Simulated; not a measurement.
# A breaking trace: 1-atom Cu bridge, between Cu (111) faces with pyramids, part 6 of 7

When does the contact break, and what does it conduct before?

DFT PBE, plane waves, PAW; relaxation of a junction, electrodes held but for their tips (the session's first sound run).

So far, conductance of the junction (G₀): step 3 (transmission, displacement 0 Å) 0.774; step 7 (displacement 0.6 Å) 0.776; step 9 (displacement 0.9 Å) 0.777; step 11 (displacement 1.2 Å) 0.463; step 13 (displacement 1.5 Å) 0.254.

### Step 14. Relaxing the junction, displacement 1.9 Å

This step: DFT PBE, plane waves, PAW; relaxation of a junction, electrodes held but for their tips.

The electrodes are moved to a displacement of 1.9 Å, starting from the last relaxed geometry, with the added length put in thirds behind each tip atom and into one gap between the tips; the free atoms then relax.

The cell differs from the one that the last finished run ended in (c 24.689 → 25.089 Å).

input.yaml reads:

```yaml
crystal:
  lattice:
    - [7.7003928471, 0.0, 0.0]
    - [3.8501964236, 6.6687358247, 0.0]
    - [0.0, 0.0, 25.0888595959]
  atoms:
    - { symbol: Cu, position: [0.722222222, 0.722222222, 0.0] }
    - { symbol: Cu, position: [0.722222222, 0.055555556, 0.0] }
    - { symbol: Cu, position: [0.722222222, 0.388888889, 0.0] }
    - { symbol: Cu, position: [0.055555556, 0.722222222, 0.0] }
    - { symbol: Cu, position: [0.055555556, 0.055555556, 0.0] }
    - { symbol: Cu, position: [0.055555556, 0.388888889, 0.0] }
    - { symbol: Cu, position: [0.388888889, 0.722222222, 0.0] }
    - { symbol: Cu, position: [0.388888889, 0.055555556, 0.0] }
    - { symbol: Cu, position: [0.388888889, 0.388888889, 0.0] }
    - { symbol: Cu, position: [0.833333333, 0.833333333, 0.083534346] }
    - { symbol: Cu, position: [0.833333333, 0.166666667, 0.083534346] }
    - { symbol: Cu, position: [0.833333333, 0.5, 0.083534346] }
    - { symbol: Cu, position: [0.166666667, 0.833333333, 0.083534346] }
    - { symbol: Cu, position: [0.166666667, 0.166666667, 0.083534346] }
    - { symbol: Cu, position: [0.166666667, 0.5, 0.083534346] }
    - { symbol: Cu, position: [0.5, 0.833333333, 0.083534346] }
    - { symbol: Cu, position: [0.5, 0.166666667, 0.083534346] }
    - { symbol: Cu, position: [0.5, 0.5, 0.083534346] }
    - { symbol: Cu, position: [0.944444444, 0.944444444, 0.167068691] }
    - { symbol: Cu, position: [0.944444444, 0.277777778, 0.167068691] }
    - { symbol: Cu, position: [0.944444444, 0.611111112, 0.167068691] }
    - { symbol: Cu, position: [0.277777778, 0.944444444, 0.167068691] }
    - { symbol: Cu, position: [0.277777778, 0.277777778, 0.167068691] }
    - { symbol: Cu, position: [0.277777778, 0.611111111, 0.167068691] }
    - { symbol: Cu, position: [0.611111112, 0.944444444, 0.167068691] }
    - { symbol: Cu, position: [0.611111111, 0.277777778, 0.167068691] }
    - { symbol: Cu, position: [0.611111111, 0.611111111, 0.167068691] }
    - { symbol: Cu, position: [0.391809236, 0.391809236, 0.245682786] }
    - { symbol: Cu, position: [0.716381528, 0.391809236, 0.245682786] }
    - { symbol: Cu, position: [0.391809236, 0.716381528, 0.245682786] }
    - { symbol: Cu, position: [0.5, 0.5, 0.329382821] }
    - { symbol: Cu, position: [0.5, 0.5, 0.420924792] }
    - { symbol: Cu, position: [0.5, 0.5, 0.587385111] }
    - { symbol: Cu, position: [0.608071971, 0.608071971, 0.670501472] }
    - { symbol: Cu, position: [0.283856058, 0.608071971, 0.670501472] }
    - { symbol: Cu, position: [0.608071971, 0.283856058, 0.670501472] }
    - { symbol: Cu, position: [0.388888889, 0.388888889, 0.749396961] }
    - { symbol: Cu, position: [0.388888889, 0.722222222, 0.749396961] }
    - { symbol: Cu, position: [0.388888889, 0.055555556, 0.749396961] }
    - { symbol: Cu, position: [0.722222222, 0.388888889, 0.749396961] }
    - { symbol: Cu, position: [0.722222222, 0.722222222, 0.749396961] }
    - { symbol: Cu, position: [0.722222222, 0.055555556, 0.749396961] }
    - { symbol: Cu, position: [0.055555556, 0.388888889, 0.749396961] }
    - { symbol: Cu, position: [0.055555556, 0.722222222, 0.749396961] }
    - { symbol: Cu, position: [0.055555556, 0.055555556, 0.749396961] }
    - { symbol: Cu, position: [0.5, 0.5, 0.832931309] }
    - { symbol: Cu, position: [0.5, 0.833333333, 0.832931309] }
    - { symbol: Cu, position: [0.5, 0.166666667, 0.832931309] }
    - { symbol: Cu, position: [0.833333333, 0.5, 0.832931309] }
    - { symbol: Cu, position: [0.833333333, 0.833333333, 0.832931309] }
    - { symbol: Cu, position: [0.833333333, 0.166666667, 0.832931309] }
    - { symbol: Cu, position: [0.166666667, 0.5, 0.832931309] }
    - { symbol: Cu, position: [0.166666667, 0.833333333, 0.832931309] }
    - { symbol: Cu, position: [0.166666667, 0.166666667, 0.832931309] }
    - { symbol: Cu, position: [0.611111111, 0.611111111, 0.916465654] }
    - { symbol: Cu, position: [0.611111112, 0.944444444, 0.916465654] }
    - { symbol: Cu, position: [0.611111111, 0.277777778, 0.916465654] }
    - { symbol: Cu, position: [0.944444444, 0.611111112, 0.916465654] }
    - { symbol: Cu, position: [0.944444444, 0.944444444, 0.916465654] }
    - { symbol: Cu, position: [0.944444444, 0.277777778, 0.916465654] }
    - { symbol: Cu, position: [0.277777778, 0.611111111, 0.916465654] }
    - { symbol: Cu, position: [0.277777778, 0.944444444, 0.916465654] }
    - { symbol: Cu, position: [0.277777778, 0.277777778, 0.916465654] }
kpoints:
  mp_grid: { grid: [2, 2, 1] }
scf:
  occupations: { method: fermi_dirac, width: 0.1 }
hamiltonian:
  xc: pbe
relax:
  constraints:
    - { sites: [0, 1, 2, 3, 4, 5, 6, 7, 8, 9, 10, 11, 12, 13, 14, 15, 16, 17, 18, 19, 20, 21, 22, 23, 24, 25, 26, 36, 37, 38, 39, 40, 41, 42, 43, 44, 45, 46, 47, 48, 49, 50, 51, 52, 53, 54, 55, 56, 57, 58, 59, 60, 61, 62] }
  f_tol: 0.05
  max_steps: 45
```

Started as:

```console
dft run input.yaml --threads 16 --pin off --max-ram 61440MiB --backend cuda --events-out ev --progress --plain --runs-dir out --max-vram 78GiB
```

Numbers of over 12 decimals in the logs are rounded to 6 here.

Log:

```text
[...]
Crystal: 63 atoms, lattice volume = 1288.360 Å³
Basis set: ecut = 420 eV, 25109 PW (Γ), exchange–correlation on 108×108×360 points (8 copies of the dense FFT grid, shifted against one another)
Bands: 719, of which v1, the nominal top of the filled ones, is band 599 counted from 1 (598 counted from 0)
Symmetry: 6 space group operations
[...]
k-points: 2 of 4
[...]
- { symbol: Cu, position: [0.722222, 0.388888889, 0.0] }
    - { symbol: Cu, position: [0.055556, 0.722222, 0.0] }
    - { symbol: Cu, position: [0.055556, 0.055556, 0.0] }
    - { symbol: Cu, position: [0.055556, 0.388889, 0.0] }
    - { symbol: Cu, position: [0.388889, 0.722222, 0.0] }
    - { symbol: Cu, position: [0.388889, 0.055556, 0.0] }
[...]
- { symbol: Cu, position: [0.944444, 0.277778, 0.916466] }
    - { symbol: Cu, position: [0.277778, 0.611111111, 0.916466] }
    - { symbol: Cu, position: [0.277778, 0.944444444, 0.916466] }
    - { symbol: Cu, position: [0.277778, 0.277777778, 0.916466] }
[key lines of the parts left out:]
SCF converged after 9 iterations
```

The job ended after 3.9 s (1 × NVIDIA GB200 with 16 threads of Arm Neoverse V2, shared host; peak memory 1.6 GiB).

The largest force component on a free atom ends at 0.018 eV/Å, under the limit of 0.05. The apex atoms end 6.79 Å apart, and their nearest bridge atoms lie at 2.28 Å (Cu–Cu) and 4.51 Å (Cu–Cu).

### Step 15. Transmission between the leads, displacement 1.9 Å

This step: DFT PBE, plane waves, PAW; transmission of a junction between electrodes.

The transmission is computed for this geometry in the same way.

input.yaml reads:

```yaml
crystal:
  lattice:
    - [7.7003928471, 0.0, 0.0]
    - [3.8501964236, 6.6687358247, 0.0]
    - [0.0, 0.0, 25.0888595959]
  atoms:
    - { symbol: Cu, position: [0.722222222, 0.722222222, 0.0] }
    - { symbol: Cu, position: [0.722222222, 0.055555556, 0.0] }
    - { symbol: Cu, position: [0.722222222, 0.388888889, 0.0] }
    - { symbol: Cu, position: [0.055555556, 0.722222222, 0.0] }
    - { symbol: Cu, position: [0.0555555557, 0.0555555557, 0.0] }
    - { symbol: Cu, position: [0.0555555557, 0.3888888887, 0.0] }
    - { symbol: Cu, position: [0.388888889, 0.722222222, 0.0] }
    - { symbol: Cu, position: [0.3888888887, 0.0555555557, 0.0] }
    - { symbol: Cu, position: [0.388888889, 0.388888889, 0.0] }
    - { symbol: Cu, position: [0.8333333333, 0.8333333333, 0.083534346] }
    - { symbol: Cu, position: [0.833333333, 0.166666667, 0.083534346] }
    - { symbol: Cu, position: [0.833333333, 0.5, 0.083534346] }
    - { symbol: Cu, position: [0.166666667, 0.833333333, 0.083534346] }
    - { symbol: Cu, position: [0.1666666667, 0.1666666667, 0.083534346] }
    - { symbol: Cu, position: [0.166666667, 0.5, 0.083534346] }
    - { symbol: Cu, position: [0.5, 0.833333333, 0.083534346] }
    - { symbol: Cu, position: [0.5, 0.166666667, 0.083534346] }
    - { symbol: Cu, position: [0.5, 0.5, 0.083534346] }
    - { symbol: Cu, position: [0.944444444, 0.944444444, 0.167068691] }
    - { symbol: Cu, position: [0.944444444, 0.277777778, 0.167068691] }
    - { symbol: Cu, position: [0.944444444, 0.611111112, 0.167068691] }
    - { symbol: Cu, position: [0.277777778, 0.944444444, 0.167068691] }
    - { symbol: Cu, position: [0.277777778, 0.277777778, 0.167068691] }
    - { symbol: Cu, position: [0.277777778, 0.611111111, 0.167068691] }
    - { symbol: Cu, position: [0.611111112, 0.944444444, 0.167068691] }
    - { symbol: Cu, position: [0.611111111, 0.277777778, 0.167068691] }
    - { symbol: Cu, position: [0.611111111, 0.611111111, 0.167068691] }
    - { symbol: Cu, position: [0.3915217323, 0.3915217323, 0.2454200235] }
    - { symbol: Cu, position: [0.7169565355, 0.3915217323, 0.2454200235] }
    - { symbol: Cu, position: [0.3915217323, 0.7169565355, 0.2454200235] }
    - { symbol: Cu, position: [0.5, 0.5, 0.3231746228] }
    - { symbol: Cu, position: [0.5, 0.5, 0.4140405999] }
    - { symbol: Cu, position: [0.5, 0.5, 0.5937321275] }
    - { symbol: Cu, position: [0.6084727555, 0.6084727555, 0.670761263] }
    - { symbol: Cu, position: [0.2830544891, 0.6084727555, 0.670761263] }
    - { symbol: Cu, position: [0.6084727555, 0.2830544891, 0.670761263] }
    - { symbol: Cu, position: [0.388888889, 0.388888889, 0.749396961] }
    - { symbol: Cu, position: [0.388888889, 0.722222222, 0.749396961] }
    - { symbol: Cu, position: [0.3888888887, 0.0555555557, 0.749396961] }
    - { symbol: Cu, position: [0.722222222, 0.388888889, 0.749396961] }
    - { symbol: Cu, position: [0.722222222, 0.722222222, 0.749396961] }
    - { symbol: Cu, position: [0.722222222, 0.055555556, 0.749396961] }
    - { symbol: Cu, position: [0.0555555557, 0.3888888887, 0.749396961] }
    - { symbol: Cu, position: [0.055555556, 0.722222222, 0.749396961] }
    - { symbol: Cu, position: [0.0555555557, 0.0555555557, 0.749396961] }
    - { symbol: Cu, position: [0.5, 0.5, 0.832931309] }
    - { symbol: Cu, position: [0.5, 0.833333333, 0.832931309] }
    - { symbol: Cu, position: [0.5, 0.166666667, 0.832931309] }
    - { symbol: Cu, position: [0.833333333, 0.5, 0.832931309] }
    - { symbol: Cu, position: [0.8333333333, 0.8333333333, 0.832931309] }
    - { symbol: Cu, position: [0.833333333, 0.166666667, 0.832931309] }
    - { symbol: Cu, position: [0.166666667, 0.5, 0.832931309] }
    - { symbol: Cu, position: [0.166666667, 0.833333333, 0.832931309] }
    - { symbol: Cu, position: [0.1666666667, 0.1666666667, 0.832931309] }
    - { symbol: Cu, position: [0.611111111, 0.611111111, 0.916465654] }
    - { symbol: Cu, position: [0.611111112, 0.944444444, 0.916465654] }
    - { symbol: Cu, position: [0.611111111, 0.277777778, 0.916465654] }
    - { symbol: Cu, position: [0.944444444, 0.611111112, 0.916465654] }
    - { symbol: Cu, position: [0.944444444, 0.944444444, 0.916465654] }
    - { symbol: Cu, position: [0.944444444, 0.277777778, 0.916465654] }
    - { symbol: Cu, position: [0.277777778, 0.611111111, 0.916465654] }
    - { symbol: Cu, position: [0.277777778, 0.944444444, 0.916465654] }
    - { symbol: Cu, position: [0.277777778, 0.277777778, 0.916465654] }
kpoints:
  mp_grid: { grid: [4, 4, 1] }
scf:
  occupations: { method: fermi_dirac, width: 0.1 }
hamiltonian:
  xc: pbe
output:
  transmission:
    leads: [[54, 0]]
    e_range: [-0.42, 0.42]
    de: 0.035
    kmesh: [4, 4]
  write_potential: true
  write_density: true
  volumetric_format: npy
```

Log:

```text
[...]
Crystal: 63 atoms, lattice volume = 1288.360 Å³
Basis set: ecut = 420 eV, 25109 PW (Γ)
Bands: 719, of which v1, the nominal top of the filled ones, is band 599 counted from 1 (598 counted from 0)
Symmetry: 6 space group operations
[...]
k-points: 4 of 16 (time reversal used)
[...]
transmission: 128 of 128 steps passed
[...]
SCF converged after 13 iterations
[...]
--- Transmission ---
  basis      : 451 plane waves across, 32 finite elements along
  points     : 4, standing for a mesh of 4 x 4
  on the GPU : 4 of these points
[...]
filled         : 18.6 meV over the level at which it is neutral
    channels       : 7.312500e0 a spin
[...]
junction   : crystal 0 to crystal 0, -0.35 to 22.64 Å
    transmission   : 1.158900e-1 a spin
[...]
resistance     : 5.6776e-2 Ω µm² beyond half of each lead's own
```

Wall time 36 s (1 × NVIDIA GB200 with 16 threads); peak memory 4.9 GiB.

Transmission, one spin against energy, zero at the Fermi level:

energy (eV), transmission, one spin and a bar from the least value:
```
   -0.420      0.117 ########
   -0.385      0.116 ########
   -0.350      0.116 ########
   -0.315      0.117 ########
   -0.280      0.118 #########
   -0.245      0.119 #########
   -0.210      0.120 ##########
   -0.175      0.122 ###########
   -0.140      0.123 ###########
   -0.105      0.097 
   -0.070      0.100 #
   -0.035      0.106 ####
    0.000      0.116 ########
    0.035      0.124 ############
    0.070      0.134 ################
    0.105      0.143 ####################
    0.140      0.152 ########################
    0.175      0.159 ###########################
    0.210      0.164 #############################
    0.245      0.167 ##############################
    0.280      0.167 ##############################
    0.315      0.167 ##############################
    0.350      0.167 ##############################
    0.385      0.166 ##############################
    0.420      0.166 #############################
```

The conductance is 0.115 G₀. The conductance is 0.45 times that of the last run that gave one. The lead's Hamiltonian steps by 33.3 meV, which the program calls too much for a lead. The largest term of the program's error estimate is 94 %, from the steps of its leads' Hamiltonians or their offsets.

### Step 16. Relaxation of the scattering region, displacement 2.4 Å

This step: DFT PBE, plane waves, PAW; relaxation of a junction, electrodes held but for their tips.

The electrodes are moved to a displacement of 2.4 Å, starting from the last relaxed geometry, with the added length put in thirds behind each tip atom and into one gap between the tips; the free atoms then relax.

The cell differs from the one that the last finished run ended in (c 25.089 → 25.589 Å).

input.yaml reads:

```yaml
crystal:
  lattice:
    - [7.7003928471, 0.0, 0.0]
    - [3.8501964236, 6.6687358247, 0.0]
    - [0.0, 0.0, 25.5888595959]
  atoms:
    - { symbol: Cu, position: [0.722222222, 0.722222222, 0.0] }
    - { symbol: Cu, position: [0.722222222, 0.055555556, 0.0] }
    - { symbol: Cu, position: [0.722222222, 0.388888889, 0.0] }
    - { symbol: Cu, position: [0.055555556, 0.722222222, 0.0] }
    - { symbol: Cu, position: [0.055555556, 0.055555556, 0.0] }
    - { symbol: Cu, position: [0.055555556, 0.388888889, 0.0] }
    - { symbol: Cu, position: [0.388888889, 0.722222222, 0.0] }
    - { symbol: Cu, position: [0.388888889, 0.055555556, 0.0] }
    - { symbol: Cu, position: [0.388888889, 0.388888889, 0.0] }
    - { symbol: Cu, position: [0.833333333, 0.833333333, 0.081902105] }
    - { symbol: Cu, position: [0.833333333, 0.166666667, 0.081902105] }
    - { symbol: Cu, position: [0.833333333, 0.5, 0.081902105] }
    - { symbol: Cu, position: [0.166666667, 0.833333333, 0.081902105] }
    - { symbol: Cu, position: [0.166666667, 0.166666667, 0.081902105] }
    - { symbol: Cu, position: [0.166666667, 0.5, 0.081902105] }
    - { symbol: Cu, position: [0.5, 0.833333333, 0.081902105] }
    - { symbol: Cu, position: [0.5, 0.166666667, 0.081902105] }
    - { symbol: Cu, position: [0.5, 0.5, 0.081902105] }
    - { symbol: Cu, position: [0.944444444, 0.944444444, 0.16380421] }
    - { symbol: Cu, position: [0.944444444, 0.277777778, 0.16380421] }
    - { symbol: Cu, position: [0.944444444, 0.611111112, 0.16380421] }
    - { symbol: Cu, position: [0.277777778, 0.944444444, 0.16380421] }
    - { symbol: Cu, position: [0.277777778, 0.277777778, 0.16380421] }
    - { symbol: Cu, position: [0.277777778, 0.611111111, 0.16380421] }
    - { symbol: Cu, position: [0.611111112, 0.944444444, 0.16380421] }
    - { symbol: Cu, position: [0.611111111, 0.277777778, 0.16380421] }
    - { symbol: Cu, position: [0.611111111, 0.611111111, 0.16380421] }
    - { symbol: Cu, position: [0.391521732, 0.391521732, 0.240624577] }
    - { symbol: Cu, position: [0.716956535, 0.391521732, 0.240624577] }
    - { symbol: Cu, position: [0.391521732, 0.716956535, 0.240624577] }
    - { symbol: Cu, position: [0.5, 0.5, 0.323373121] }
    - { symbol: Cu, position: [0.5, 0.5, 0.4124636] }
    - { symbol: Cu, position: [0.5, 0.5, 0.59515725] }
    - { symbol: Cu, position: [0.608472755, 0.608472755, 0.677194507] }
    - { symbol: Cu, position: [0.283054489, 0.608472755, 0.677194507] }
    - { symbol: Cu, position: [0.608472755, 0.283054489, 0.677194507] }
    - { symbol: Cu, position: [0.388888889, 0.388888889, 0.754293683] }
    - { symbol: Cu, position: [0.388888889, 0.722222222, 0.754293683] }
    - { symbol: Cu, position: [0.388888889, 0.055555556, 0.754293683] }
    - { symbol: Cu, position: [0.722222222, 0.388888889, 0.754293683] }
    - { symbol: Cu, position: [0.722222222, 0.722222222, 0.754293683] }
    - { symbol: Cu, position: [0.722222222, 0.055555556, 0.754293683] }
    - { symbol: Cu, position: [0.055555556, 0.388888889, 0.754293683] }
    - { symbol: Cu, position: [0.055555556, 0.722222222, 0.754293683] }
    - { symbol: Cu, position: [0.055555556, 0.055555556, 0.754293683] }
    - { symbol: Cu, position: [0.5, 0.5, 0.83619579] }
    - { symbol: Cu, position: [0.5, 0.833333333, 0.83619579] }
    - { symbol: Cu, position: [0.5, 0.166666667, 0.83619579] }
    - { symbol: Cu, position: [0.833333333, 0.5, 0.83619579] }
    - { symbol: Cu, position: [0.833333333, 0.833333333, 0.83619579] }
    - { symbol: Cu, position: [0.833333333, 0.166666667, 0.83619579] }
    - { symbol: Cu, position: [0.166666667, 0.5, 0.83619579] }
    - { symbol: Cu, position: [0.166666667, 0.833333333, 0.83619579] }
    - { symbol: Cu, position: [0.166666667, 0.166666667, 0.83619579] }
    - { symbol: Cu, position: [0.611111111, 0.611111111, 0.918097895] }
    - { symbol: Cu, position: [0.611111112, 0.944444444, 0.918097895] }
    - { symbol: Cu, position: [0.611111111, 0.277777778, 0.918097895] }
    - { symbol: Cu, position: [0.944444444, 0.611111112, 0.918097895] }
    - { symbol: Cu, position: [0.944444444, 0.944444444, 0.918097895] }
    - { symbol: Cu, position: [0.944444444, 0.277777778, 0.918097895] }
    - { symbol: Cu, position: [0.277777778, 0.611111111, 0.918097895] }
    - { symbol: Cu, position: [0.277777778, 0.944444444, 0.918097895] }
    - { symbol: Cu, position: [0.277777778, 0.277777778, 0.918097895] }
kpoints:
  mp_grid: { grid: [2, 2, 1] }
scf:
  occupations: { method: fermi_dirac, width: 0.1 }
hamiltonian:
  xc: pbe
relax:
  constraints:
    - { sites: [0, 1, 2, 3, 4, 5, 6, 7, 8, 9, 10, 11, 12, 13, 14, 15, 16, 17, 18, 19, 20, 21, 22, 23, 24, 25, 26, 36, 37, 38, 39, 40, 41, 42, 43, 44, 45, 46, 47, 48, 49, 50, 51, 52, 53, 54, 55, 56, 57, 58, 59, 60, 61, 62] }
  f_tol: 0.05
  max_steps: 45
```

Log:

```text
[...]
Crystal: 63 atoms, lattice volume = 1314.036 Å³
Basis set: ecut = 420 eV, 25663 PW (Γ), exchange–correlation on 108×108×360 points (8 copies of the dense FFT grid, shifted against one another)
Bands: 719, of which v1, the nominal top of the filled ones, is band 599 counted from 1 (598 counted from 0)
Symmetry: 6 space group operations
[...]
k-points: 2 of 4
[...]
- { symbol: Cu, position: [0.388889, 0.055556, 0.0] }
    - { symbol: Cu, position: [0.388889, 0.388889, 0.0] }
    - { symbol: Cu, position: [0.833333, 0.833333, 0.081902] }
    - { symbol: Cu, position: [0.833333, 0.166667, 0.081902] }
    - { symbol: Cu, position: [0.833333, 0.500000, 0.081902] }
    - { symbol: Cu, position: [0.166667, 0.833333, 0.081902] }
[...]
- { symbol: Cu, position: [0.944444, 0.277778, 0.918098] }
    - { symbol: Cu, position: [0.277778, 0.611111, 0.918098] }
    - { symbol: Cu, position: [0.277778, 0.944444, 0.918098] }
    - { symbol: Cu, position: [0.277778, 0.277778, 0.918098] }
[key lines of the parts left out:]
SCF converged after 9 iterations
```

Run time: 4.2 s. Hardware: 1 × NVIDIA GB200 with 16 threads; peak memory 1.6 GiB.

The largest force component on a free atom ends at 0.012 eV/Å, under the limit of 0.05. The apex atoms end 7.31 Å apart, and their nearest bridge atoms lie at 2.27 Å (Cu–Cu) and 5.04 Å (Cu–Cu).

### Step 17. Side by side

Times are for 1 × NVIDIA GB200 with 16 threads of Arm Neoverse V2, shared host. The series side by side:

```csv
no.,displacement (Å),energy at zero smearing less the lowest (eV),time,memory (GiB)
1,0,0,11 s,1.5
2,0.3,0.1365,9.1 s,1.6
3,0.6,0.3349,5.1 s,1.5
4,0.9,0.5805,5.1 s,1.6
5,1.2,0.7667,10 s,1.6
6,1.5,0.8418,4.6 s,1.6
7,1.9,0.8854,3.9 s,1.6
8,2.4,0.9043,4.2 s,1.6
```

(Part 6 of 7 ends here.)

[Logs are printed without paths, hosts, clocks, repeated set-up lines and the standing remarks that a program may print on its own settings, such as how far it seeks lower states.]

[Hosts, paths, dates, database ids (printed as entryN), source tags and the programs' standing remarks are cut or masked in the printed files.]
